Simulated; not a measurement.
**What do other settings change for graphene/Zr2CO2 MXene heterobilayer (77 atoms)?**

The cell holds 77 atoms: 41 C, 18 Zr and 18 O. Its edges and angles: a = 9.885 Å, b = 9.885 Å, c = 23.670 Å, α = 90.0°, β = 90.0°, γ = 120.0°. It derives from C and Zr2CO2. 16 cells of graphene (a = 2.46 Å, strained +0.46 %) and 9 cells of Zr2CO2 MXene (a = 3.31 Å, -0.45 %) on one hexagonal cell, twist 0.00 deg; facing planes 3.07 Å apart; 16 Å of vacuum; displaced by a Gaussian of 0.01 Å. Regions: layer 1, 32 atoms (32 C); layer 2, 45 atoms (9 C, 18 Zr and 18 O). Vacuum lies along c.

Geometry: as built.

Reference run: Kohn-Sham DFT, PBE+D4, PAW (set soft_2), plane waves, cutoff 420 eV, k-mesh 2×2×1, fermi-dirac smearing of 0.05 eV.

* r.m.s. force component: 0.4236 eV/Å
* SCF cycles: 11
* time: 89 s on 4 threads of AMD EPYC 9R14 (Zen 4), shared host

**Question.** The same geometry is run again with each of these changes. How far do the results move, and how long does each run take?
- k-mesh 3×3×1
- dispersion D3(BJ)
- cutoff 250 eV
- functional revPBE+D4

Differences are against the plane-wave reference (Kohn-Sham DFT, PBE+D4, PAW (set soft_2), plane waves), whose r.m.s. force component is 0.424 eV/Å. Energies are set beside the reference only for runs with its functional, potentials and electron count. Times are for 4 threads of AMD EPYC 9R14 (Zen 4), shared host. The reference's time includes ELF and grids, which some other runs skip.

```tsv
run	Δ force, r.m.s. (meV/Å)	share of r.m.s. force (%)	Δ energy (meV/atom)	cycles	time	host memory (GiB)
reference	-	-	-	11	89 s	5.7
k-mesh 3×3×1	31.2	7.36	-0.600	13	2.7 min	6.1
dispersion D3(BJ)	19.4	4.58	-	11	76 s	5.7
cutoff 250 eV	187	44.1	746	12	35 s	5.6
functional revPBE+D4	14.8	3.49	-	11	79 s	5.7
```

Among the changes of functional, dispersion, potentials or spin set against this reference, dispersion D3(BJ) moves the forces most, by 19 meV/Å r.m.s. (4.6 %). Among numerical settings the force difference runs from 31 meV/Å (k-mesh 3×3×1) to 187 meV/Å (cutoff 250 eV). The tighter setting k-mesh 3×3×1 moves forces by 7.4 %, so the reference isn't converged in that respect. 

[Logs are printed without paths, hosts, clocks, repeated set-up lines and the standing remarks that a program may print on its own settings, such as how far it seeks lower states.]

[Hosts, paths, dates, database ids (printed as entryN), source tags and the programs' standing remarks are cut or masked in the printed files.]
